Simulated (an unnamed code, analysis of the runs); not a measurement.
# From contact to tunnelling in a linear Re chain, part 2 of 3

Aim: how does the conductance of a linear Re chain fall as one bond is opened?

unnamed code; DFT PBE, plane waves, PAW; relaxation of a chain's period (the session's first sound run).

So far, conductance of the junction (G₀): step 4 (transmission between the leads, stretch of the bond -0.2 Å …) 2.53; step 5 (stretch of the bond 0.3 Å) 1.77. Also conductance of the lead as this run defines it (G₀): step 3 (the perfect wire) 6.00.

In doubt: warnings of the run leave room for a lower electronic state (steps 5, 7, 8, 9, 11, 12, 13), so energies may not be the lowest and differences between runs may mislead.

**7. Transmission, stretch of the bond 0.7 Å, k-mesh 1×1×5**

This step: DFT PBE, plane waves, PAW; transmission of a junction in a chain (unnamed code).

The bond is now opened by 0.7 Å, the other bonds kept.

The cell differs from the one that the last finished run ended in (c 29.026 → 29.426 Å).

Contents of input.yaml:

```yaml
crystal:
  lattice:
    - [7.5, 0.0, 0.0]
    - [0.0, 7.5, 0.0]
    - [0.0, 0.0, 29.4259855985]
  atoms:
    - { symbol: Re, position: [0.5, 0.5, 0.0], spin: 1.58 }
    - { symbol: Re, position: [0.5, 0.5, 0.081350958], spin: 1.58 }
    - { symbol: Re, position: [0.5, 0.5, 0.162701917], spin: 1.58 }
    - { symbol: Re, position: [0.5, 0.5, 0.244052875], spin: 1.58 }
    - { symbol: Re, position: [0.5, 0.5, 0.325403834], spin: 1.58 }
    - { symbol: Re, position: [0.5, 0.5, 0.406754792], spin: 1.58 }
    - { symbol: Re, position: [0.5, 0.5, 0.511894249], spin: 1.58 }
    - { symbol: Re, position: [0.5, 0.5, 0.593245208], spin: 1.58 }
    - { symbol: Re, position: [0.5, 0.5, 0.674596166], spin: 1.58 }
    - { symbol: Re, position: [0.5, 0.5, 0.755947125], spin: 1.58 }
    - { symbol: Re, position: [0.5, 0.5, 0.837298083], spin: 1.58 }
    - { symbol: Re, position: [0.5, 0.5, 0.918649042], spin: 1.58 }
magnetization:
  spin_polarized: true
kpoints:
  mp_grid: { grid: [1, 1, 5] }
scf:
  occupations: { method: fermi_dirac, width: 0.05 }
hamiltonian:
  xc: pbe
output:
  transmission:
    e_range: [-2, 2]
    de: 0.035
    kmesh: [1, 1]
    reduced_basis: true
    leads: [[11, 0]]
  dos: { projected: true, e_range: [-4, 3] }
  write_potential: true
  write_density: true
  volumetric_format: npy
```

Run with:

```bash
dft run input.yaml --threads 4 --pin off --max-ram 8192MiB --backend cpu --events-out ev --progress --plain --runs-dir out
```

Elapsed: 93 s, on 4 threads of Arm Neoverse V2, shared host; peak memory 3.7 GiB.

The conductance is 1.59 G₀, with 4 spin-up and 6 spin-down channels open in the lead. The conductance is 0.90 times that of the last run that gave one. The lead's Hamiltonian steps by 1528.9 meV, which the program calls too much for a lead. The largest term of the program's error estimate is 412 %.

**8. Transmission between the leads, stretch of the bond 1.2 Å, k-mesh 1×1×5**

The bond is now opened by 1.2 Å, the other bonds kept.

The cell differs from the one that the last finished run ended in (c 29.426 → 29.926 Å).

input.yaml, the sections that differ from step 7:

```yaml
crystal:
  lattice:
    - [7.5, 0.0, 0.0]
    - [0.0, 7.5, 0.0]
    - [0.0, 0.0, 29.9259855985]
  atoms:
    - { symbol: Re, position: [0.5, 0.5, 0.0], spin: 1.58 }
    - { symbol: Re, position: [0.5, 0.5, 0.079991756], spin: 1.58 }
    - { symbol: Re, position: [0.5, 0.5, 0.159983512], spin: 1.58 }
    - { symbol: Re, position: [0.5, 0.5, 0.239975268], spin: 1.58 }
    - { symbol: Re, position: [0.5, 0.5, 0.319967023], spin: 1.58 }
    - { symbol: Re, position: [0.5, 0.5, 0.399958779], spin: 1.58 }
    - { symbol: Re, position: [0.5, 0.5, 0.520049465], spin: 1.58 }
    - { symbol: Re, position: [0.5, 0.5, 0.600041221], spin: 1.58 }
    - { symbol: Re, position: [0.5, 0.5, 0.680032977], spin: 1.58 }
    - { symbol: Re, position: [0.5, 0.5, 0.760024732], spin: 1.58 }
    - { symbol: Re, position: [0.5, 0.5, 0.840016488], spin: 1.58 }
    - { symbol: Re, position: [0.5, 0.5, 0.920008244], spin: 1.58 }
# magnetization, kpoints, scf, hamiltonian, output: as in step 7
```

Run time: 96 s. Hardware: 4 threads; peak memory 3.8 GiB; 6 min of CPU time.

Table of transmission by energy, zero at the Fermi level:

```csv
energy (eV),spin up,spin down
-2.000,0.543,0.529
-1.895,0.670,0.566
-1.790,0.813,0.593
-1.685,0.965,0.613
-1.615,1.06,0.626
-1.510,1.18,0.650
-1.475,1.20,0.660
-1.405,1.06,0.687
-1.300,0.602,0.709
-1.195,0.560,0.690
-1.090,0.567,0.667
-0.985,0.594,0.658
-0.915,0.624,0.660
-0.810,0.677,0.673
-0.705,0.728,0.727
-0.600,0.774,1.04
-0.495,0.813,0.853
-0.390,0.850,0.893
-0.285,0.888,0.906
-0.215,0.916,0.901
-0.110,0.967,0.920
-0.005,1.03,1.06
0.100,1.06,1.46
0.205,0.859,2.09
0.275,0.360,2.42
0.310,0.236,2.40
0.415,0.259,1.74
0.485,0.410,1.38
0.590,0.655,1.07
0.695,0.870,0.973
0.800,0.990,1.00
0.905,1.06,1.11
1.010,1.04,1.24
1.115,1.07,1.25
1.185,1.12,1.02
1.290,1.26,0.819
1.395,1.54,1.01
1.500,2.00,1.26
1.605,2.46,1.41
1.640,2.51,1.45
1.710,1.01,1.49
1.815,0.988,1.59
1.885,0.999,1.78
```

The conductance is 1.06 G₀, with 4 spin-up and 6 spin-down channels open in the lead. The conductance is 0.67 times that of the last run that gave one. The lead's Hamiltonian steps by 1528.6 meV, which the program calls too much for a lead. The largest term of the program's error estimate is 435 %.

**9. Transmission, stretch of the bond 1.8 Å, k-mesh 1×1×4**

The bond is now opened by 1.8 Å, the other bonds kept.

The cell differs from the one that the last finished run ended in (c 29.926 → 30.526 Å).

Contents of input.yaml:

```yaml
crystal:
  lattice:
    - [7.5, 0.0, 0.0]
    - [0.0, 7.5, 0.0]
    - [0.0, 0.0, 30.5259855985]
  atoms:
    - { symbol: Re, position: [0.5, 0.5, 0.0], spin: 1.58 }
    - { symbol: Re, position: [0.5, 0.5, 0.078419487], spin: 1.58 }
    - { symbol: Re, position: [0.5, 0.5, 0.156838974], spin: 1.58 }
    - { symbol: Re, position: [0.5, 0.5, 0.235258461], spin: 1.58 }
    - { symbol: Re, position: [0.5, 0.5, 0.313677948], spin: 1.58 }
    - { symbol: Re, position: [0.5, 0.5, 0.392097435], spin: 1.58 }
    - { symbol: Re, position: [0.5, 0.5, 0.529483078], spin: 1.58 }
    - { symbol: Re, position: [0.5, 0.5, 0.607902565], spin: 1.58 }
    - { symbol: Re, position: [0.5, 0.5, 0.686322052], spin: 1.58 }
    - { symbol: Re, position: [0.5, 0.5, 0.764741539], spin: 1.58 }
    - { symbol: Re, position: [0.5, 0.5, 0.843161026], spin: 1.58 }
    - { symbol: Re, position: [0.5, 0.5, 0.921580513], spin: 1.58 }
magnetization:
  spin_polarized: true
kpoints:
  mp_grid: { grid: [1, 1, 4] }
scf:
  occupations: { method: fermi_dirac, width: 0.05 }
hamiltonian:
  xc: pbe
output:
  transmission:
    e_range: [-2, 2]
    de: 0.035
    kmesh: [1, 1]
    reduced_basis: true
    leads: [[11, 0]]
  dos: { projected: true, e_range: [-4, 3] }
  write_potential: true
  write_density: true
  volumetric_format: npy
  elf: true
```

Run time: 1.7 min. Hardware: 4 threads; peak memory 3.9 GiB.

The conductance is 0.899 G₀, with 4 spin-up and 6 spin-down channels open in the lead. The conductance is 0.85 times that of the last run that gave one. The lead's Hamiltonian steps by 1523.7 meV, which the program calls too much for a lead. The largest term of the program's error estimate is 296 %.

**10. Landauer integrals**

This step: Landauer integrals over the computed T(E), interpolated linearly between its energies (analysis of the runs above).

This step gave:

| Property | Result |
| --- | --- |
| conductance at 300 K, interpolated from T(E) | 0.8998 G₀ |
| thermopower at 300 K | -7.587 μV/K |
| Lorenz number over L0 | 1.002 |
| spin polarisation of the transmission | -16.33 % |

T(E) held rigid; rough near sharp steps of T(E). Table of conductance at 300 K by shift of the leads' level:

```csv
shift of the leads' level (eV),conductance at 300 K (G₀)
-1.65,0.341
-1.55,0.399
-1.45,0.363
-1.40,0.299
-1.30,0.203
-1.20,0.187
-1.10,0.196
-1.05,0.205
-0.95,0.228
-0.85,0.256
-0.75,0.289
-0.65,0.380
-0.60,0.490
-0.50,0.683
-0.40,0.730
-0.30,0.758
-0.20,0.786
-0.15,0.803
-0.05,0.857
0.05,0.950
0.15,0.976
0.20,0.878
0.30,0.483
0.40,0.268
0.50,0.223
0.60,0.339
0.65,0.281
0.75,0.289
0.85,0.386
0.95,0.481
1.05,0.633
1.10,0.705
1.20,0.691
1.30,0.709
1.40,0.870
1.45,0.962
1.55,1.13
1.65,1.20
```

T(E) held rigid; rough near sharp steps of T(E). The thermopower at 300 K by shift of the leads' level:

| shift of the leads' level (eV) | thermopower at 300 K (μV/K) |
| --- | --- |
| -1.65 | -15.0 |
| -1.55 | -4.47 |
| -1.40 | 30.9 |
| -1.30 | 17.2 |
| -1.20 | -0.145 |
| -1.10 | -5.36 |
| -0.95 | -8.43 |
| -0.85 | -8.57 |
| -0.75 | -12.1 |
| -0.65 | -32.6 |
| -0.50 | -10.7 |
| -0.40 | -3.16 |
| -0.30 | -2.71 |
| -0.15 | -3.52 |
| -0.05 | -6.35 |
| 0.05 | -6.80 |
| 0.15 | 8.05 |
| 0.30 | 51.5 |
| 0.40 | 33.5 |
| 0.50 | -16.2 |
| 0.65 | 19.6 |
| 0.75 | -15.1 |
| 0.85 | -22.3 |
| 0.95 | -16.9 |
| 1.10 | -9.55 |
| 1.20 | 5.13 |
| 1.30 | -11.0 |
| 1.40 | -15.2 |
| 1.55 | -9.51 |
| 1.65 | 4.21 |

The two levels move by half the bias each and T(E) is held rigid. Current from the zero-bias T(E) against bias:

```
bias (V)  current from the zero-bias T(E) (μA)
   0.000                                     0
   0.100                                  6.98
   0.200                                  14.0
   0.300                                  21.0
   0.400                                  27.7
   0.500                                  33.8
   0.600                                  39.0
   0.700                                  43.5
   0.800                                  47.5
   0.900                                  51.2
   1.000                                  54.8
   1.100                                  58.3
   1.200                                  61.7
   1.300                                  64.6
   1.400                                  66.9
   1.500                                  69.2
   1.600                                  71.4
   1.700                                  73.8
   1.800                                  76.4
   1.900                                  79.1
   2.000                                  81.9
```

The thermopower is -7.59 μV/K. The Lorenz ratio is 1.00, where the Wiedemann-Franz law gives 1. Moving the level by up to 0.1 eV either way gives -7.6 to -2.0 μV/K.

**11. The open system, stretch of the bond 2.5 Å, k-mesh 1×1×4**

This step: DFT PBE, plane waves, PAW; transmission of a junction in a chain (unnamed code).

The bond is now opened by 2.5 Å, the other bonds kept.

The cell differs from the one that the last finished run ended in (c 30.526 → 31.226 Å).

Contents of input.yaml:

```yaml
crystal:
  lattice:
    - [7.5, 0.0, 0.0]
    - [0.0, 7.5, 0.0]
    - [0.0, 0.0, 31.2259855985]
  atoms:
    - { symbol: Re, position: [0.5, 0.5, 0.0], spin: 1.58 }
    - { symbol: Re, position: [0.5, 0.5, 0.07666154], spin: 1.58 }
    - { symbol: Re, position: [0.5, 0.5, 0.153323079], spin: 1.58 }
    - { symbol: Re, position: [0.5, 0.5, 0.229984619], spin: 1.58 }
    - { symbol: Re, position: [0.5, 0.5, 0.306646159], spin: 1.58 }
    - { symbol: Re, position: [0.5, 0.5, 0.383307698], spin: 1.58 }
    - { symbol: Re, position: [0.5, 0.5, 0.540030762], spin: 1.58 }
    - { symbol: Re, position: [0.5, 0.5, 0.616692302], spin: 1.58 }
    - { symbol: Re, position: [0.5, 0.5, 0.693353841], spin: 1.58 }
    - { symbol: Re, position: [0.5, 0.5, 0.770015381], spin: 1.58 }
    - { symbol: Re, position: [0.5, 0.5, 0.846676921], spin: 1.58 }
    - { symbol: Re, position: [0.5, 0.5, 0.92333846], spin: 1.58 }
magnetization:
  spin_polarized: true
kpoints:
  mp_grid: { grid: [1, 1, 4] }
scf:
  occupations: { method: fermi_dirac, width: 0.05 }
hamiltonian:
  xc: pbe
output:
  transmission:
    e_range: [-2, 2]
    de: 0.035
    kmesh: [1, 1]
    reduced_basis: true
    leads: [[11, 0]]
  dos: { projected: true, e_range: [-4, 3] }
  write_potential: true
  write_density: true
  volumetric_format: npy
```

Run time: 1.9 min. Hardware: 4 threads; peak memory 3.9 GiB; 6.9 min of CPU time.

The transmission by energy, zero at the Fermi level:

| energy (eV) | spin up | spin down |
| --- | --- | --- |
| -2.000 | 0.0189 | 0.0297 |
| -1.790 | 0.0531 | 0.0394 |
| -1.615 | 0.117 | 0.0465 |
| -1.475 | 0.174 | 0.0509 |
| -1.405 | 0.126 | 0.0531 |
| -1.195 | 0.0200 | 0.0597 |
| -0.985 | 0.0326 | 0.0679 |
| -0.810 | 0.0567 | 0.0747 |
| -0.600 | 0.0933 | 0.125 |
| -0.390 | 0.135 | 0.626 |
| -0.215 | 0.178 | 0.814 |
| -0.110 | 0.215 | 0.870 |
| -0.005 | 0.273 | 0.780 |
| 0.205 | 0.619 | 0.137 |
| 0.275 | 0.987 | 0.0902 |
| 0.415 | 0.0836 | 0.0682 |
| 0.590 | 0.0263 | 0.0493 |
| 0.800 | 0.0691 | 0.0722 |
| 1.010 | 0.123 | 0.202 |
| 1.185 | 0.172 | 0.947 |
| 1.360 | 0.269 | 1.02 |
| 1.395 | 0.297 | 1.02 |
| 1.605 | 0.560 | 0.845 |
| 1.815 | 0.752 | 0.759 |

The conductance is 0.511 G₀, with 4 spin-up and 6 spin-down channels open in the lead. The conductance is 0.57 times that of the last run that gave one. The lead's Hamiltonian steps by 1516.2 meV, which the program calls too much for a lead. The largest term of the program's error estimate is 857 %.

**12. Transmission, stretch of the bond 3.3 Å, k-mesh 1×1×4**

The bond is now opened by 3.3 Å, the other bonds kept.

The cell differs from the one that the last finished run ended in (c 31.226 → 32.026 Å).

input.yaml, the sections that differ from step 11:

```yaml
crystal:
  lattice:
    - [7.5, 0.0, 0.0]
    - [0.0, 7.5, 0.0]
    - [0.0, 0.0, 32.0259855985]
  atoms:
    - { symbol: Re, position: [0.5, 0.5, 0.0], spin: 1.58 }
    - { symbol: Re, position: [0.5, 0.5, 0.074746556], spin: 1.58 }
    - { symbol: Re, position: [0.5, 0.5, 0.149493112], spin: 1.58 }
    - { symbol: Re, position: [0.5, 0.5, 0.224239669], spin: 1.58 }
    - { symbol: Re, position: [0.5, 0.5, 0.298986225], spin: 1.58 }
    - { symbol: Re, position: [0.5, 0.5, 0.373732781], spin: 1.58 }
    - { symbol: Re, position: [0.5, 0.5, 0.551520663], spin: 1.58 }
    - { symbol: Re, position: [0.5, 0.5, 0.626267219], spin: 1.58 }
    - { symbol: Re, position: [0.5, 0.5, 0.701013775], spin: 1.58 }
    - { symbol: Re, position: [0.5, 0.5, 0.775760331], spin: 1.58 }
    - { symbol: Re, position: [0.5, 0.5, 0.850506888], spin: 1.58 }
    - { symbol: Re, position: [0.5, 0.5, 0.925253444], spin: 1.58 }
# magnetization, kpoints, scf, hamiltonian, output: as in step 11
```

Wall time 1.9 min (4 threads); peak memory 4 GiB; 7 min of CPU time.

Transmission against energy, zero at the Fermi level:

```csv
energy (eV),spin up,spin down
-2.000,0.00181,0.00382
-1.895,0.00450,0.00460
-1.790,0.0102,0.00538
-1.685,0.0115,0.00617
-1.615,0.0166,0.00668
-1.510,0.0273,0.00737
-1.405,0.0256,0.00804
-1.300,0.00651,0.00878
-1.195,0.00264,0.00959
-1.090,0.00302,0.0105
-0.985,0.00455,0.0117
-0.915,0.00605,0.0125
-0.810,0.00889,0.0136
-0.705,0.0123,0.0140
-0.600,0.0162,0.0180
-0.495,0.0206,0.0772
-0.390,0.0256,0.154
-0.285,0.0315,0.231
-0.215,0.0362,0.294
-0.110,0.0454,0.361
-0.005,0.0599,0.277
0.100,0.0870,0.103
0.205,0.155,0.0266
0.310,0.612,0.0119
0.380,0.943,0.00990
0.415,0.115,0.00909
0.485,0.00143,0.00741
0.590,0.00330,0.00602
0.695,0.00765,0.00702
0.800,0.0125,0.0109
0.905,0.00778,0.0187
1.010,0.0301,0.0338
1.115,0.0383,0.0821
1.185,0.0466,0.229
1.290,0.0643,0.786
1.325,0.0720,0.809
1.395,0.0913,0.681
1.500,0.133,0.484
1.605,0.197,0.396
1.710,0.287,0.360
1.815,0.390,0.350
1.885,0.488,0.351
```

The conductance is 0.161 G₀, with 4 spin-up and 6 spin-down channels open in the lead. The conductance is 0.32 times that of the last run that gave one. The lead's Hamiltonian steps by 1514.3 meV, which the program calls too much for a lead. The largest term of the program's error estimate is over 1000 %.

**13. Transmission, stretch of the bond 4.2 Å, k-mesh 1×1×4**

The bond is now opened by 4.2 Å, the other bonds kept.

The cell differs from the one that the last finished run ended in (c 32.026 → 32.926 Å).

input.yaml, the sections that differ from step 12:

```yaml
crystal:
  lattice:
    - [7.5, 0.0, 0.0]
    - [0.0, 7.5, 0.0]
    - [0.0, 0.0, 32.9259855985]
  atoms:
    - { symbol: Re, position: [0.5, 0.5, 0.0], spin: 1.58 }
    - { symbol: Re, position: [0.5, 0.5, 0.072703431], spin: 1.58 }
    - { symbol: Re, position: [0.5, 0.5, 0.145406863], spin: 1.58 }
    - { symbol: Re, position: [0.5, 0.5, 0.218110294], spin: 1.58 }
    - { symbol: Re, position: [0.5, 0.5, 0.290813725], spin: 1.58 }
    - { symbol: Re, position: [0.5, 0.5, 0.363517157], spin: 1.58 }
    - { symbol: Re, position: [0.5, 0.5, 0.563779412], spin: 1.58 }
    - { symbol: Re, position: [0.5, 0.5, 0.636482843], spin: 1.58 }
    - { symbol: Re, position: [0.5, 0.5, 0.709186275], spin: 1.58 }
    - { symbol: Re, position: [0.5, 0.5, 0.781889706], spin: 1.58 }
    - { symbol: Re, position: [0.5, 0.5, 0.854593137], spin: 1.58 }
    - { symbol: Re, position: [0.5, 0.5, 0.927296569], spin: 1.58 }
# magnetization, kpoints, scf, hamiltonian, output: as in step 12
```

Run time: 1.9 min. Hardware: 4 threads; peak memory 4.1 GiB; 7.1 min of CPU time.

The conductance is 0.0344 G₀, with 4 spin-up and 6 spin-down channels open in the lead. The conductance is 0.21 times that of the last run that gave one. The lead's Hamiltonian steps by 1514.0 meV, which the program calls too much for a lead. The largest term of the program's error estimate is over 1000 %.

**14. Comparing the runs**

Times are for 4 threads of Arm Neoverse V2, shared host. The runs compared:

| no. | stretch of the bond (Å) | conductance at 300 K (G₀) | time | memory (GiB) |
| --- | --- | --- | --- | --- |
| 1 | -0.2 | 2.526 | 7.9 min | 4.8 |
| 2 | 0.3 | 1.766 | 1.7 min | 3.7 |
| 3 | 0.7 | 1.588 | 93 s | 3.7 |
| 4 | 1.2 | 1.064 | 96 s | 3.8 |
| 5 | 1.8 | 0.8994 | 1.7 min | 3.9 |
| 6 | 2.5 | 0.5108 | 1.9 min | 3.9 |
| 7 | 3.3 | 0.1614 | 1.9 min | 4.0 |
| 8 | 4.2 | 0.03436 | 1.9 min | 4.1 |

The runs together, line spin up. The transmission, spin up by energy, zero at the Fermi level:

| energy (eV) | -0.2 | 0.3 | 1.2 | 1.8 | 3.3 | 4.2 |
| --- | --- | --- | --- | --- | --- | --- |
| -2.000 | 1.87 | 2.44 | 0.543 | 0.142 | 0.00181 | 1.5e-4 |
| -1.790 | 3.23 | 1.91 | 0.813 | 0.297 | 0.0102 | 0.00116 |
| -1.685 | 2.80 | 3.33 | 0.965 | 0.421 | 0.0115 | 0.00123 |
| -1.650 | 3.16 | 1.95 | 1.01 | 0.470 | 0.0138 | 0.00150 |
| -1.615 | 2.85 | 1.98 | 1.06 | 0.520 | 0.0166 | 0.00183 |
| -1.475 | 1.87 | 2.21 | 1.20 | 0.584 | 0.0299 | 0.00364 |
| -1.405 | 1.27 | 2.38 | 1.06 | 0.373 | 0.0256 | 0.00338 |
| -1.195 | 1.42 | 3.06 | 0.560 | 0.124 | 0.00264 | 2.9e-4 |
| -0.985 | 1.37 | 2.73 | 0.594 | 0.176 | 0.00455 | 5.2e-4 |
| -0.950 | 1.37 | 3.63 | 0.608 | 0.191 | 0.00526 | 6.1e-4 |
| -0.810 | 1.42 | 2.66 | 0.677 | 0.260 | 0.00889 | 0.00112 |
| -0.600 | 1.62 | 2.04 | 0.774 | 0.365 | 0.0162 | 0.00222 |
| -0.390 | 2.11 | 1.57 | 0.850 | 0.463 | 0.0256 | 0.00377 |
| -0.215 | 2.55 | 1.42 | 0.916 | 0.555 | 0.0362 | 0.00564 |
| -0.145 | 2.60 | 1.39 | 0.949 | 0.603 | 0.0420 | 0.00670 |
| -0.005 | 2.39 | 1.39 | 1.03 | 0.742 | 0.0599 | 0.0100 |
| 0.205 | 2.21 | 1.49 | 0.859 | 1.01 | 0.155 | 0.0276 |
| 0.415 | 2.33 | 1.41 | 0.259 | 0.0581 | 0.115 | 0.0385 |
| 0.590 | 2.40 | 1.57 | 0.655 | 0.168 | 0.00330 | 3.7e-4 |
| 0.800 | 2.36 | 2.88 | 0.990 | 0.310 | 0.0125 | 0.00199 |
| 1.010 | 2.75 | 2.84 | 1.04 | 0.407 | 0.0301 | 0.00627 |
| 1.150 | 2.89 | 2.62 | 1.09 | 0.474 | 0.0421 | 0.00936 |
| 1.185 | 2.70 | 2.60 | 1.12 | 0.500 | 0.0466 | 0.0105 |
| 1.395 | 2.96 | 2.53 | 1.54 | 0.760 | 0.0913 | 0.0229 |
| 1.605 | 2.84 | 2.73 | 2.46 | 1.32 | 0.197 | 0.0552 |
| 1.640 | 2.82 | 2.77 | 2.51 | 1.38 | 0.225 | 0.0644 |
| 1.815 | 0.990 | 2.83 | 0.988 | 0.959 | 0.390 | 0.136 |

**15. Fit**

This step: exponential fit of the tunnelling conductance (analysis of the runs above).

A straight line through the logarithm tests for exponential decay.

The conductance of the junction by stretch of one bond:

```csv
stretch of one bond (Å),conductance of the junction (G₀)
1.800,0.899
2.500,0.511
3.300,0.161
4.200,0.0344
```

Least-squares line through the logarithm of the conductance of the junction (ln values against stretch of one bond). The fit:

```csv
slope,intercept,r.m.s. residual,points
-1.379,2.576,0.1778,4
```

By hand, from the two widest gaps: β = ln(0.161 / 0.0344) / 0.9 Å = 1.72 per Å. With G ∝ exp(−2κd), κ = 0.859 Å⁻¹, and a flat barrier of ħ²κ²/2m = 3.81 eV·Å² × κ² = 2.81 eV would give it.

[end of part 2 of 3]

[Logs are printed without paths, hosts, clocks, repeated set-up lines and the standing remarks that a program may print on its own settings, such as how far it seeks lower states.]

[Hosts, paths, dates, database ids (printed as entryN), source tags and the programs' standing remarks are cut or masked in the printed files.]
